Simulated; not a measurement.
# 1T-MgF2 bilayer (AA) in a perpendicular field, part 2 of 3

Wanted: the out-of-plane response of the 1T-MgF2 bilayer (AA). A positive field points along +c.

Plane-wave DFT, PBE-D3(BJ), built-in PAW.

So far. Step 2 (Relaxation): The lattice constant a goes from 3.100 to 3.094 Å.

### 3. Atoms held, field 0, start network

A sawtooth potential applies the field, turning back in the middle of the vacuum. With the dipole correction the typed value is the field outside the slab. The induced dipole is small, so the SCF threshold is tight.

The cell differs from the one that the last finished run ended in (c 43.578 → 24.339 Å).

The input, input.yaml:

```yaml
crystal:
  lattice:
    - [3.0944337716, 0.0, 0.0]
    - [-1.5472168858, 2.6798582565, 0.0]
    - [0.0, 0.0, 24.3389843575]
  atoms:
    - { symbol: F, position: [0.6666666667, 0.3333333333, 0.3697771389] }
    - { symbol: Mg, position: [0.0, 0.0, 0.4086716067] }
    - { symbol: F, position: [0.3333333333, 0.6666666667, 0.4473719494] }
    - { symbol: F, position: [0.6666666667, 0.3333333333, 0.5526280506] }
    - { symbol: Mg, position: [0.0, 0.0, 0.5913283933] }
    - { symbol: F, position: [0.3333333333, 0.6666666667, 0.6302228611] }
kpoints:
  mp_grid: { grid: [18, 18, 1] }
  band_path:
    path: [[0, 0, 0], [0.5, 0, 0], [0.33333333, 0.33333333, 0], [0, 0, 0]]
    npoints: 16
hamiltonian:
  xc: pbe
  dispersion: d3bj
scf:
  occupations: { method: fermi_dirac, width: 0.05 }
  convergence: { dr2_threshold: 1.0e-10 }
efield:
  axis: 3
  dipole_correction: true
  ramp_position: 0.97
  ramp_width: 0.06
  amplitude: 0
output:
  dos: { projected: true, e_range: [-6, 5] }
  bader: true
  write_potential: true
  write_density: true
  volumetric_format: npy
  elf: true
```

Started as:

```
$ dft run input.yaml --threads 2 --pin off --max-ram 3072MiB --backend cpu --events-out ev --progress --plain --runs-dir out
```

Numbers of over 12 decimals in the logs are rounded to 6 here.

Log:

```text
[...]
Crystal: 6 atoms, lattice volume = 201.835 Å³
Basis set: ecut = 420 eV, 3933 PW (Γ)
Bands: 30, of which v1, the nominal top of the filled ones, is band 24 counted from 1 (23 counted from 0)
Symmetry: 6 space group operations
k-points: 37 of 324 (time reversal used)
[...]
SCF iter   1: F=—  HF=-7091.069931 eV  |F-HF|=—  |Δ(HF+E_count)|=         —  Δρ=8.59e-4  dr2=1.46e-3  ethr=1.77e-3  p=0.000 e·Å  D=9.65e-14 V/Å  ΔV_dip=-0.00 eV  dr2_dipole=1.21e-9  V_vac-E_F(+/−)=5.79/5.79 eV  ⟨swp⟩=8.5  Hψ=5832  notcnv=0
efield: sawtooth ramp at fractional position 0.9700 (set: `efield.ramp_position`, or a place that a band, a saddle search or an elastic batch's reference lends), width 0.0600; the density the first Hamiltonian is built on has a dipole p = 0.000 e·Å; the dipole correction subtracts the counter field D = 9.65e-14 V/Å, which shifts the + side's vacuum level by -0.00 eV against the − side's; the planar-averaged density in the ramp window peaks in size at 5.8e-6 e/Å³
[...]
SCF iter   2: F=—  HF=-7091.073628 eV  |F-HF|=—  |Δ(HF+E_count)|=   3.70e-3  Δρ=7.44e-4  dr2=5.90e-4  ethr=3.03e-6  p=0.000 e·Å  D=2.33e-5 V/Å  ΔV_dip=-0.00 eV  dr2_dipole=1.22e-9  V_vac-E_F(+/−)=5.91/5.91 eV  ⟨swp⟩=3.1  Hψ=2673  notcnv=0  defer=27
[...]
SCF iter   9: F=-7091.073711 eV  HF=-7091.073711 eV  |F-HF|=2.36e-11  |Δ(HF+E_count)|=  6.37e-12  Δρ=5.13e-8  dr2=4.39e-12  ethr=1.00e-12  p=-0.000 e·Å  D=-3.24e-8 V/Å  ΔV_dip=0.00 eV  dr2_dipole=1.34e-15  V_vac-E_F(+/−)=6.00/6.00 eV  ⟨swp⟩=10.5  Hψ=3490  notcnv=0
SCF 1 converged in 9 iterations: F = -7091.073711 eV  dr2 = 4.39e-12
[...]
NSCF: frozen V_eff on 49 k-points
efield: sawtooth ramp at fractional position 0.9700 (kept from the solve that this one continues, or follows in the run), width 0.0600; the density the first Hamiltonian is built on has a dipole p = -0.000 e·Å; the dipole correction subtracts the counter field D = -3.24e-8 V/Å, which shifts the + side's vacuum level by +0.00 eV against the − side's; the planar-averaged density in the ramp window peaks in size at 1.2e-6 e/Å³
[...]
SCF converged after 9 iterations
Free energy (F): -7091.073711 eV
[...]
Internal energy: -7091.073711 eV  (E = F + TS)
E sigma→0 (E₀):  -7091.073711 eV
Fermi energy:    -2.134266 eV
Dipole field:    D = 0.000000 V/Å  (p = 0.000000 e·Å, saw-weighted, corrected)
Work function:   Φ+ = 5.9971 eV   Φ− = 5.9971 eV
Levels:          The Fermi level and band energies are counted from a zero that moves with the ramp; work functions are not
[...]
--- Band table (eV; the first three rows and the last of 37) ---
  k-point 0: bands = [... 20 lower, -6.3313, -6.3053, -6.3053, -5.9248, 1.3542, 2.0858, 3.2627, 3.9667, ... 2 higher]
  k-point 1: bands = [... 20 lower, -6.3379, -6.3102, -6.2924, -5.9002, 1.4665, 2.1805, 3.3259, 4.0319, ... 2 higher]
  k-point 2: bands = [... 20 lower, -6.3572, -6.3244, -6.1790, -5.8543, 1.7871, 2.4533, 3.5137, 4.2267, ... 2 higher]
  k-point 36: bands = [... 20 lower, -6.2880, -6.2880, -6.1090, -6.1090, 7.2200, 7.9431, 8.1285, 8.1285, ... 2 higher]
--- Bader charges: 6 sites ---
  site symbol  charge [e]  shift [e]
     0      F     -0.8853     0.0025
     1     Mg      1.7707     0.0052
     2      F     -0.8853     0.0027
     3      F     -0.8853     0.0027
     4     Mg      1.7707     0.0052
     5      F     -0.8853     0.0025
  estimated error of the sums over rays = 3.4e-4 e
```

Wall time 27 s (2 threads of Intel Xeon Platinum 8375C at 2.90GHz (Ice Lake), shared host); peak memory 0.58 GiB; 53 s of CPU time.

Numbers from this step:

```yaml
gap_on_the_k_mesh: 7.173 eV
dipole_along_the_normal: 1.85e-8 e·Å
gap_along_the_path: 7.174 eV
smallest_direct_gap_along_the_path: 7.279 eV
ionisation_energy_upper_face: 9.683 eV
electron_affinity_upper_face: 2.509 eV
gap_the_smaller_of_path_and_mesh: 7.173 eV
```

Running mean over a fixed 2.6 Å (it still follows the layers) of the planar mean; the ramp of the sawtooth is left out. Table of electron's electrostatic potential energy less the Fermi level by z:

z (Å), electron's electrostatic potential energy less the Fermi level (eV) and a bar from the least value:
```
      3.0       6.00 ##############################
      3.5       6.00 ##############################
      4.0       6.00 ##############################
      4.5       6.00 ##############################
      5.0       6.00 ##############################
      5.5       6.00 ##############################
      6.0       5.99 ##############################
      6.5       5.98 ##############################
      7.0       5.86 ##############################
      7.5       4.86 ###########################
      8.0       2.63 ######################
      8.5      -0.17 ################
      9.0      -3.41 ########
      9.5      -5.93 ###
     10.0      -7.06 
     10.5      -5.46 ####
     11.0      -2.83 ##########
     11.5       0.29 #################
     12.0       1.81 ####################
     12.5       1.54 ####################
     13.0      -0.66 ###############
     13.5      -3.76 ########
     14.0      -6.16 ##
     14.5      -6.99 
     15.0      -5.19 ####
     15.5      -2.44 ###########
     16.0       0.81 ##################
     16.5       3.43 ########################
     17.0       5.36 #############################
     17.5       5.92 ##############################
     18.0       5.99 ##############################
     18.5       6.00 ##############################
     19.0       6.00 ##############################
     19.5       6.00 ##############################
     20.0       6.00 ##############################
     20.5       6.00 ##############################
     21.0       6.00 ##############################
```

The density of states has structure finer than the step of the table below, so its rows give means over 0.25 eV, whole bins alone (the curve runs from -6 to 5 eV). Peaks (eV: height): -5.920: 24.5, -5.150: 9.07, -4.650: 12.7, -4.460: 22.9, -4.350: 24.5, -4.020: 17.5, -3.850: 18.3.

The density of states by energy, zero at the Fermi level of the run, which the smearing sets inside the gap; means over each step:

```csv
energy (eV),density of states (states/eV a cell)
-5.75,6.82
-5.50,4.58
-5.25,7.32
-5.00,5.31
-4.75,6.27
-4.50,12.3
-4.25,13.2
-4.00,10.0
-3.75,5.87
-3.50,0
-3.25,0
-3.00,0
-2.75,0
-2.50,0
-2.25,0
-2.00,0
-1.75,0
-1.50,0
-1.25,0
-1.00,0
-0.75,0
-0.50,0
-0.25,0
0.00,0
0.25,0
0.50,0
0.75,0
1.00,0
1.25,0
1.50,0
1.75,0
2.00,0
2.25,0
2.50,0
2.75,0
3.00,0
3.25,0
3.50,0.0937
3.75,0.209
4.00,0.218
4.25,0.368
4.50,0.495
4.75,0.523
```

Projected DOS per atom over height of the atomic layer and energy from the Fermi level. Layers: F Mg F F Mg F from below.

Ten even steps from '0' (0.00 states/eV) to '9' (3.10 states/eV), each cell a mean:
```
000000
000000
000000
000000
000000
000000
000000
000000
000000
000000
000000
000000
000000
000000
000000
000000
000000
505505
908809
505505
405504
606606
```
Columns: height of the atomic layer (Å) from 9 to 15.3 (not evenly spaced); rows upwards: energy from the Fermi level (eV) from -5.96 to 4.93.

Electronic bands along the path, in eV, zero at the Fermi level of the run, which the smearing sets inside the gap:

```csv
point,band 21,band 22,band 23,band 24,band 25,band 26,band 27,band 28
Γ,-4.20,-4.17,-4.17,-3.79,3.49,4.22,5.40,6.10
halfway,-4.31,-4.26,-3.87,-3.71,5.36,5.86,6.62,7.40
M,-4.36,-4.23,-4.06,-4.03,8.64,8.74,9.01,9.28
halfway,-4.32,-4.12,-4.03,-3.95,8.96,9.25,9.52,9.59
K,-4.15,-4.15,-3.97,-3.97,9.35,10.08,10.26,10.26
halfway,-4.42,-4.36,-3.83,-3.73,5.88,6.33,7.02,7.84
Γ,-4.20,-4.17,-4.17,-3.79,3.49,4.22,5.40,6.10
```

Valence density in the ca plane at fractional y = 0.000, with atoms of Mg within 0.2 Å of it. It is the smooth field of the valence electrons, not physical close to the nuclei.

Ten steps, logarithmic in the rise over the least value, from '0' (0 e/Å³) to '9' (23 e/Å³), each cell a mean:
```
00000000000000000000005884000000004885000000
00000000000000000000001331000000001331000000
00000000000000000000111111110000111111110000
00000000000000000001121111210000121111210000
00000000000000000000111111110000111111110000
00000000000000000000011111100000011111100000
00000000000000000000003662000000002663000000
00000000000000000000016995000000005996100000
```
Columns run along c (16.0 Å, from fractional 0.06 to 0.72 of the cell), rows up along a (3.1 Å). Atoms in or near the plane, at fractional coordinates: Mg at (0.41, 0.00), Mg at (0.59, 0.00).

Electrostatic potential energy in the ca plane at fractional y = 0.000, with atoms of Mg within 0.2 Å of it. With pseudopotentials it is smooth inside the atoms' cores, unlike the true potential.

Ten even steps from '0' (-54 eV) to '9' (4 eV), each cell a mean:
```
99999999999999999999872004899999984003789999
99999999999999999999987557899999987557899999
99999999999999999999998888999999998888999999
99999999999999999999999999999999999999999999
99999999999999999999999889999999999889999999
99999999999999999999988778999999998778899999
99999999999999999999985126899999986215899999
99999999999999999999871003799999973002789999
```
Columns run along c (16.0 Å, from fractional 0.06 to 0.72 of the cell; values clipped at the 3rd and 97th percentile), rows up along a (3.1 Å). Atoms in or near the plane, at fractional coordinates: Mg at (0.41, 0.00), Mg at (0.59, 0.00).

ELF in the ca plane at fractional y = 0.000, with atoms of Mg within 0.2 Å of it. It is the smooth field of the valence electrons, not physical close to the nuclei.

Ten even steps from '0' (0.00) to '9' (0.62), each cell a mean:
```
00000000000000000000005564000000004555000000
00000000000000000001211320120000210231121000
00000000000000000025773014762003674103774200
00000000000000000137995127984004897216996310
00000000000000000136895126983004896115986310
00000000000000000013541002441001441001453100
00000000000000000000003552000000002553000000
00000000000000000000016455000000005446100000
```
Columns run along c (16.0 Å, from fractional 0.06 to 0.72 of the cell), rows up along a (3.1 Å). Atoms in or near the plane, at fractional coordinates: Mg at (0.41, 0.00), Mg at (0.59, 0.00).

The gap is 7.17 eV, with the valence edge 9.68 eV and the conduction edge 2.51 eV under the upper vacuum level.

### 4. Single point, field 0.1 V/Å

Changes to input.yaml since step 3:

```diff
@@ -26,8 +26,6 @@
   dipole_correction: true
-  ramp_position: 0.97
-  ramp_width: 0.06
-  amplitude: 0
+  ramp_position: 0.9289
+  ramp_width: 0.1422
+  amplitude: 0.1
 output:
-  dos: { projected: true, e_range: [-6, 5] }
-  bader: true
   write_potential: true
@@ -35,2 +33 @@
   volumetric_format: npy
-  elf: true
```

Log:

```text
[...]
Crystal: 6 atoms, lattice volume = 201.835 Å³
Basis set: ecut = 420 eV, 3933 PW (Γ)
Bands: 30, of which v1, the nominal top of the filled ones, is band 24 counted from 1 (23 counted from 0)
Symmetry: 6 space group operations
k-points: 37 of 324 (time reversal used)
[...]
k-point 0: bands = [... 20 lower, -6.4111, -6.1912, -6.1912, -5.8951, 1.3239, 2.0928, 3.1644, 3.6573, ... 2 higher]
  k-point 1: bands = [... 20 lower, -6.3540, -6.2314, -6.1969, -5.8684, 1.4352, 2.1873, 3.2304, 3.7223, ... 2 higher]
  k-point 2: bands = [... 20 lower, -6.3923, -6.2135, -6.2024, -5.8168, 1.7527, 2.4595, 3.4269, 3.9159, ... 2 higher]
  k-point 36: bands = [... 20 lower, -6.3651, -6.3322, -6.0741, -6.0203, 7.2087, 7.8834, 8.0164, 8.1636, ... 2 higher]
[key lines of the parts left out:]
SCF converged after 11 iterations
Free energy (F): -7091.074646 eV
Fermi energy:    -2.120429 eV
Dipole field:    D = 0.016758 V/Å  (p = 0.018692 e·Å, saw-weighted, corrected)
```

Run time: 13 s. Hardware: 2 threads; peak memory 0.58 GiB.

The dipole is 0.0187 e·Å, and the gap 7.089 eV.

### 5. Single point, field -0.1 V/Å

Changes to input.yaml since step 4:

```diff
@@ -28,3 +28,3 @@
   ramp_width: 0.1422
-  amplitude: 0.1
+  amplitude: -0.1
 output:
```

Log:

```text
[...]
Crystal: 6 atoms, lattice volume = 201.835 Å³
Basis set: ecut = 420 eV, 3933 PW (Γ)
Bands: 30, of which v1, the nominal top of the filled ones, is band 24 counted from 1 (23 counted from 0)
Symmetry: 6 space group operations
k-points: 37 of 324 (time reversal used)
[...]
k-point 0: bands = [... 20 lower, -6.4111, -6.1912, -6.1912, -5.8951, 1.3239, 2.0928, 3.1644, 3.6573, ... 2 higher]
  k-point 1: bands = [... 20 lower, -6.3540, -6.2314, -6.1969, -5.8684, 1.4352, 2.1873, 3.2304, 3.7223, ... 2 higher]
  k-point 2: bands = [... 20 lower, -6.3923, -6.2135, -6.2024, -5.8168, 1.7527, 2.4595, 3.4269, 3.9159, ... 2 higher]
  k-point 36: bands = [... 20 lower, -6.3651, -6.3322, -6.0741, -6.0203, 7.2087, 7.8834, 8.0164, 8.1636, ... 2 higher]
[key lines of the parts left out:]
SCF converged after 11 iterations
Free energy (F): -7091.074646 eV
Fermi energy:    -2.120429 eV
Dipole field:    D = -0.016759 V/Å  (p = -0.018693 e·Å, saw-weighted, corrected)
```

It took 13 s on 2 threads; peak memory 0.55 GiB.

The dipole is -0.0187 e·Å, and the gap 7.089 eV.

### 6. Atoms held, field 0.2 V/Å

Changes to input.yaml since step 5:

```diff
@@ -28,3 +28,3 @@
   ramp_width: 0.1422
-  amplitude: -0.1
+  amplitude: 0.2
 output:
```

Log:

```text
[...]
Crystal: 6 atoms, lattice volume = 201.835 Å³
Basis set: ecut = 420 eV, 3933 PW (Γ)
Bands: 30, of which v1, the nominal top of the filled ones, is band 24 counted from 1 (23 counted from 0)
Symmetry: 6 space group operations
k-points: 37 of 324 (time reversal used)
[...]
k-point 0: bands = [... 20 lower, -6.4765, -6.0607, -6.0607, -5.8206, 1.2385, 2.0997, 2.8263, 3.4181, ... 2 higher]
  k-point 1: bands = [... 20 lower, -6.4160, -6.1077, -6.0665, -5.7902, 1.3471, 2.1926, 2.8969, 3.4836, ... 2 higher]
  k-point 2: bands = [... 20 lower, -6.3534, -6.1934, -6.0835, -5.7306, 1.6565, 2.4600, 3.1083, 3.6784, ... 2 higher]
  k-point 36: bands = [... 20 lower, -6.4921, -6.4173, -5.9868, -5.8884, 7.1725, 7.7642, 7.8623, 8.1243, ... 2 higher]
[key lines of the parts left out:]
SCF converged after 11 iterations
Free energy (F): -7091.077450 eV
Fermi energy:    -2.109672 eV
Dipole field:    D = 0.033522 V/Å  (p = 0.037390 e·Å, saw-weighted, corrected)
```

The job ended after 13 s (2 threads; peak memory 0.57 GiB; 26 s of CPU time).

The dipole is 0.0374 e·Å, and the gap 6.898 eV.

### 7. Single point, field -0.2 V/Å

Changes to input.yaml since step 6:

```diff
@@ -28,3 +28,3 @@
   ramp_width: 0.1422
-  amplitude: 0.2
+  amplitude: -0.2
 output:
```

Log:

```text
[...]
Crystal: 6 atoms, lattice volume = 201.835 Å³
Basis set: ecut = 420 eV, 3933 PW (Γ)
Bands: 30, of which v1, the nominal top of the filled ones, is band 24 counted from 1 (23 counted from 0)
Symmetry: 6 space group operations
k-points: 37 of 324 (time reversal used)
[...]
k-point 0: bands = [... 20 lower, -6.4765, -6.0607, -6.0607, -5.8206, 1.2385, 2.0997, 2.8263, 3.4181, ... 2 higher]
  k-point 1: bands = [... 20 lower, -6.4160, -6.1077, -6.0665, -5.7902, 1.3471, 2.1926, 2.8969, 3.4836, ... 2 higher]
  k-point 2: bands = [... 20 lower, -6.3534, -6.1934, -6.0835, -5.7306, 1.6565, 2.4600, 3.1083, 3.6784, ... 2 higher]
  k-point 36: bands = [... 20 lower, -6.4921, -6.4173, -5.9868, -5.8884, 7.1725, 7.7642, 7.8623, 8.1243, ... 2 higher]
[key lines of the parts left out:]
SCF converged after 11 iterations
Free energy (F): -7091.077450 eV
Fermi energy:    -2.109672 eV
Dipole field:    D = -0.033522 V/Å  (p = -0.037390 e·Å, saw-weighted, corrected)
```

It took 13 s on 2 threads; peak memory 0.58 GiB.

The dipole is -0.0374 e·Å, and the gap 6.898 eV.

### 8. Atoms held, field 0.35 V/Å

Changes to input.yaml since step 7:

```diff
@@ -26,6 +26,8 @@
   dipole_correction: true
-  ramp_position: 0.9289
-  ramp_width: 0.1422
-  amplitude: -0.2
+  ramp_position: 0.9049
+  ramp_width: 0.1903
+  amplitude: 0.35
 output:
+  dos: { projected: true, e_range: [-6, 5] }
+  bader: true
   write_potential: true
@@ -33 +35,2 @@
   volumetric_format: npy
+  elf: true
```

Log:

```text
[...]
Crystal: 6 atoms, lattice volume = 201.835 Å³
Basis set: ecut = 420 eV, 3933 PW (Γ)
Bands: 30, of which v1, the nominal top of the filled ones, is band 24 counted from 1 (23 counted from 0)
Symmetry: 6 space group operations
k-points: 37 of 324 (time reversal used)
[...]
k-point 36: bands = [... 20 lower, -6.5549, -6.5383, -5.8390, -5.6771, 7.0555, 7.5819, 7.5917, 7.9937, ... 2 higher]
--- Bader charges: 6 sites ---
  site symbol  charge [e]  shift [e]
     0      F     -0.8890     0.0025
     1     Mg      1.7707     0.0052
     2      F     -0.8830     0.0027
     3      F     -0.8877     0.0026
     4     Mg      1.7706     0.0052
     5      F     -0.8816     0.0026
  estimated error of the sums over rays = 2.7e-4 e
[key lines of the parts left out:]
SCF converged after 12 iterations
Free energy (F): -7091.085163 eV
Fermi energy:    -2.127526 eV
Dipole field:    D = 0.058679 V/Å  (p = 0.065451 e·Å, saw-weighted, corrected)
```

It took 30 s on 2 threads; peak memory 0.57 GiB.

The dipole is 0.0655 e·Å, and the gap 6.505 eV.

[end of part 2 of 3]

[Logs are printed without paths, hosts, clocks, repeated set-up lines and the standing remarks that a program may print on its own settings, such as how far it seeks lower states.]

[Hosts, paths, dates, database ids (printed as entryN), source tags and the programs' standing remarks are cut or masked in the printed files.]

[Maps of the electrostatic potential energy from the program leave out the sawtooth potential of an applied field or a dipole correction, so their vacuum need not be flat; planar profiles and work functions include it.]
